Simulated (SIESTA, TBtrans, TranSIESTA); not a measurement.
# Transport through 5 atomic layers of Ge(001), Ge-terminated, between Au(100) leads (relaxed at zero bias, lead layers held), part 5 of 5

Aim: how much does the transmission of 5 atomic layers of Ge(001), Ge-terminated, between Au(100) leads (relaxed at zero bias, lead layers held) hang on the level of theory, and what does each level cost? The current runs along the third cell vector; the first and last atoms are layers of the leads.

SIESTA 5.4.2, TranSIESTA 5.4.2 and TBtrans 5.4.2; PBE, numerical atomic orbitals (DZP), PseudoDojo norm-conserving files converted to PSML; other levels are named step by step (the session's first sound run).

So far, transmission at the Fermi level: step 5 (T(E) at 0 V, case PBE, DZP) 0.632; step 7 (transmission at zero bias, case functional LDA) 0.651; step 9 (transmission at zero bias, case basis TZP) 0.639; step 11 (T(E) at 0 V, case two zetas on s and p semicore shells) 0.634; step 13 (transmission at zero bias, case basis SZP) 0.625.

### Step 15. The junction at zero bias: eta = 0.01

This step: PBE, numerical atomic orbitals (DZP), PseudoDojo norm-conserving files converted to PSML; open system by non-equilibrium Green functions (TranSIESTA 5.4.2).

Changed here: eta 0.01 eV. The broadening keeps the self-energies finite; too much of it smears T(E).

DEV.fdf reads:

```
SystemLabel DEV
NumberOfAtoms 31
NumberOfSpecies 2
%block ChemicalSpeciesLabel
  1 79 Au
  2 32 Ge
%endblock ChemicalSpeciesLabel
LatticeConstant 1.0 Ang
%block LatticeVectors
  4.170000 0.000000 0.000000
  0.000000 4.170000 0.000000
  0.000000 0.000000 33.895206
%endblock LatticeVectors
AtomicCoordinatesFormat Ang
%block AtomicCoordinatesAndAtomicSpecies
  0.000000 0.000000 1.042500 1
  2.085000 2.085000 1.042500 1
  2.085000 0.000000 3.127500 1
  0.000000 2.085000 3.127500 1
  0.000000 0.000000 5.212500 1
  2.085000 2.085000 5.212500 1
  2.085000 0.000000 7.297500 1
  0.000000 2.085000 7.297500 1
  -0.000000 -0.000000 9.309218 1
  2.085000 2.085000 9.289566 1
  2.085000 0.000000 11.233937 1
  -0.000000 2.085000 11.454477 1
  0.000000 0.000000 13.006422 2
  2.085000 -0.000000 14.480482 2
  2.085000 2.085000 15.906889 2
  0.000000 2.085000 17.335949 2
  0.000000 0.000000 18.818758 2
  2.085000 0.000000 20.378970 1
  -0.000000 2.085000 20.611392 1
  0.000000 0.000000 22.548599 1
  2.085000 2.085000 22.572477 1
  2.085000 -0.000000 24.578818 1
  -0.000000 2.085000 24.578402 1
  0.000000 0.000000 26.597706 1
  2.085000 2.085000 26.597706 1
  2.085000 0.000000 28.682706 1
  0.000000 2.085000 28.682706 1
  0.000000 0.000000 30.767706 1
  2.085000 2.085000 30.767706 1
  2.085000 0.000000 32.852706 1
  0.000000 2.085000 32.852706 1
%endblock AtomicCoordinatesAndAtomicSpecies
XC.Functional GGA
XC.Authors PBE
PAO.BasisSize DZP
PAO.EnergyShift 0.01 Ry
PAO.SplitNorm 0.15
Mesh.Cutoff 300 Ry
ElectronicTemperature 300 K
Spin non-polarized
MaxSCFIterations 200
SCF.MustConverge true
SCF.DM.Tolerance 0.002
SCF.H.Tolerance 0.03 eV
TS.SCF.DM.Tolerance 0.0001
TS.SCF.H.Tolerance 2.205e-04 Ry
SCF.Mixer.Method Pulay
SCF.Mixer.Weight 0.05
SCF.Mixer.History 10
WriteMullikenPop 1
%block kgrid.MonkhorstPack
  6 0 0 0.0
  0 6 0 0.0
  0 0 2 0.0
%endblock kgrid.MonkhorstPack
%block TS.Elecs
  Left
  Right
%endblock TS.Elecs
%block TS.Elec.Left
  HS ELEC.TSHS
  DM-init bulk
  chemical-potential Left
  semi-inf-direction -A3
  electrode-position 1
  bulk true
  Eta 0.01 eV
  Out-of-core true
  tbt.Out-of-core false
%endblock TS.Elec.Left
%block TS.Elec.Right
  HS ELEC.TSHS
  DM-init bulk
  chemical-potential Right
  semi-inf-direction +A3
  electrode-position end -1
  bulk true
  Eta 0.01 eV
  Out-of-core true
  tbt.Out-of-core false
%endblock TS.Elec.Right
%block TS.ChemPots
  Left
  Right
%endblock TS.ChemPots
%block TS.ChemPot.Left
  mu V/2
  contour.eq
    begin
      C-Left
      T-Left
    end
%endblock TS.ChemPot.Left
%block TS.Contour.C-Left
  part circle
  from -130.0 eV + V/2 to -10 kT + V/2
  points 40
  method g-legendre
%endblock TS.Contour.C-Left
%block TS.Contour.T-Left
  part tail
  from prev to inf
  points 10
  method g-fermi
%endblock TS.Contour.T-Left
%block TS.ChemPot.Right
  mu -V/2
  contour.eq
    begin
      C-Right
      T-Right
    end
%endblock TS.ChemPot.Right
%block TS.Contour.C-Right
  part circle
  from -130.0 eV - V/2 to -10 kT - V/2
  points 40
  method g-legendre
%endblock TS.Contour.C-Right
%block TS.Contour.T-Right
  part tail
  from prev to inf
  points 10
  method g-fermi
%endblock TS.Contour.T-Right
TS.Elecs.Neglect.Principal true
TS.Contours.Eq.Pole 2.5 eV
%block TS.Contours.nEq
  neq
%endblock TS.Contours.nEq
%block TS.Contour.nEq.neq
  part line
  from -|V|/2 - 5 kT to |V|/2 + 5 kT
  delta 0.02 eV
  method mid-rule
%endblock TS.Contour.nEq.neq
Diag.ParallelOverK true
SaveElectrostaticPotential true
DM.UseSaveDM true
SolutionMethod transiesta
TS.Voltage 0 eV
TS.SCF.dQ.Converge false
TS.Contours.nEq.Eta 0.005 eV
```

On the command line:

```
$ OMP_NUM_THREADS=1 mpirun -n 4 siesta DEV.fdf > dzp.v0.scf0.out
```

Output:

```text
[...]
initatomlists: Number of atoms, orbitals, and projectors:     31   584   740
siesta: k-grid: Number of k-points = 46
ts: Voltage                                         =    0.0000 Volts
Attempting to read DM, EDM from TSDE file... Failed...
Attempting to read DM from file... Failed...
InitMesh: MESH = 48 x 48 x 360 = 829440
[...]
iscf     Eharris(eV)        E_KS(eV)     FreeEng(eV)     dDmax    Ef(eV) dHmax(eV)
[...]
ts-scf:   16  -136510.013777  -136510.018494  -136510.018494  0.000099 -2.251021  0.003681
[...]
ts-scf:   18  -136510.018482  -136510.014002  -136510.014002  0.000159 -2.251021  0.003711
ts-q:   258.865   150.853     1.169   150.853     1.175  0.625E-01
ts-scf:   19  -136510.004559  -136510.009300  -136510.009300  0.000037 -2.251021  0.000748
[...]
SCF Convergence by DM+H criterion
max |DM_out - DM_in|         :     0.0000367844
max |H_out - H_in|      (eV) :     0.0007476026
     Q(TS) - Q(dev)          :     0.0625497138
SCF cycle converged after 19 iterations
Total charge                  [Q]  :    564.06255
Excess charge                [dQ]  :  6.25497E-02
siesta:         Total = -116964.384697
siesta:         Fermi =      -2.251021
Job completed
```

It took 7.7 min on 4 MPI ranks of Arm Neoverse V1, shared host; peak memory 1.2 GiB.

The open region is not held to a fixed charge; it ends 0.062 electron over neutrality, which can shift levels.

### Step 16. T(E) at 0 V: eta = 0.01

This step: PBE, numerical atomic orbitals (DZP), PseudoDojo norm-conserving files converted to PSML; open system by non-equilibrium Green functions (TBtrans 5.4.2).

TBT.fdf reads:

```
TS.Voltage 0 eV
%block TBT.k
  12 0 0 0.0
  0 12 0 0.0
  0 0 1 0.0
%endblock TBT.k
%block TBT.Contour.line
  from -1.02 eV to 1.02 eV
  delta 0.04 eV
  method mid-rule
%endblock TBT.Contour.line
TBT.T.Bulk true
TBT.DOS.Gf true
TBT.T.Eig 0
TBT.Elecs.Eta 0.01 eV
%include DEV.fdf
```

On the command line:

```
$ OMP_NUM_THREADS=1 mpirun -n 4 tbtrans TBT.fdf > dzp.v0.tbt0.out
```

Output:

```text
[set-up: chosen lines alone; mixer, timer, moment and ruler lines and repeats of a warning are left out throughout]
                           *  WELCOME TO TBtrans  *
reinit: Reading from file TBT.fdf
reinit: System Label: DEV
tbt: Number of transport k-points = 74
tbt: Electronic temperature (reference)             =  300.0000 K
tbt: No applied bias
tbt:           >> Electrodes <<
tbt: >> Left
tbt:   Chemical shift                               =    0.000000 eV
tbt:   Electronic temperature                       =  300.000000 K
[...]
tbt:   Electronic temperature                       =  300.000000 K
tbt:   Electrode self-energy imaginary Eta          =  0.1000E-01 eV
ts:              >> TBtrans contour <<
 Left principal cell is perfect!
 Right principal cell is perfect!
Region (15): [A]-device
  [ 9 -- 23 ]
  [ 1 -- 8 ]
  [ 9 -- 14 ]
  [ 24 -- 31 ]
  [ 17 -- 23 ]
Region (3): [TRI] device region
tbt: [memory] sum of electrode and sparse: 9.768 MB
tbt: Estimated file size of DEV.TBT.nc: 8.460 MB
[...]
Currents (ensure entire Fermi function window):
Left -> Right, V [V] / I [A]:  0.00000     V /  0.00000     A
Left -> Right, V [V] / P [W]:  0.00000     V /  0.00000     W
```

The job ended after 4.4 min (4 MPI ranks; peak memory 0.22 GiB).

One spin. Transmission against energy, zero at the Fermi level:

| energy (eV) | transmission |
| --- | --- |
| -1.000 | 0.561 |
| -0.920 | 0.585 |
| -0.800 | 0.562 |
| -0.720 | 0.510 |
| -0.600 | 0.543 |
| -0.520 | 0.578 |
| -0.440 | 0.601 |
| -0.320 | 0.640 |
| -0.280 | 0.655 |
| -0.240 | 0.648 |
| -0.160 | 0.616 |
| -0.040 | 0.629 |
| 0.000 | 0.627 |
| 0.040 | 0.624 |
| 0.160 | 0.637 |
| 0.240 | 0.657 |
| 0.320 | 0.687 |
| 0.440 | 0.682 |
| 0.520 | 0.691 |
| 0.600 | 0.731 |
| 0.720 | 0.749 |
| 0.800 | 0.762 |
| 0.840 | 0.764 |
| 0.920 | 0.761 |
| 1.000 | 0.735 |

The conductance is 0.626 G0, 0.68 % under that of the case PBE, DZP. Per area that is a resistance of 0.00358 Ω µm², or 2.37 fΩ m² once the contact resistance of the lead's 1.843 channels (thermal mean) is taken off.

### Step 17. What came out

| Property | Result |
| --- | --- |
| conductance, PBE, DZP | 0.630 G₀ |
| conductance, functional LDA | 0.651 G₀ |
| conductance, basis TZP | 0.639 G₀ |
| conductance, two zetas on s and p semicore shells | 0.632 G₀ |
| conductance, basis SZP | 0.627 G₀ |
| conductance, eta 0.01 eV, no harm here | 0.626 G₀ |
| largest force component left on a free atom in the relaxation shown, at its settings | 0.0356 eV/Å |

**Reading.** The conductance is 0.630 G0 by PBE, DZP and spans 0.627 (basis SZP) to 0.651 G0 (functional LDA) over the 5 levels of the ladder counted here; side tests aren't counted. So the choice hardly matters here. In the case PBE, DZP the junction passes 33 % of what the lead's channels allow. Among rungs that give a conductance the cost spans 20 to 129 core-minutes on shared hosts, where costs within about 30 % count as alike and the number of cycles enters too; among the ladder's rungs the cheapest within 10 % of the conductance by PBE, DZP is basis SZP, a match at the Fermi level that need not hold over the whole curve. The transverse mesh and the energy step were not refined, so the conductance is not shown to be converged. TranSIESTA warns that the electrodes have fewer than the 20 k-points along the current that it recommends. The film is strained to the lead's lattice, with one termination and registry. Spin-orbit coupling is left out. Of the session's 20 records, 5 are not shown: repeated electrode runs and relaxations, cycles of the same form as earlier ones, some side tests of settings, or summaries that rest on unsound runs.

[Logs are printed without paths, hosts, clocks, repeated set-up lines and the standing remarks that a program may print on its own settings, such as how far it seeks lower states.]

[Hosts, paths, dates, database ids (printed as entryN), source tags and the programs' standing remarks are cut or masked in the printed files.]

[The hand estimate by Mott's formula is printed only where it lies within 25 % of the full integral.]
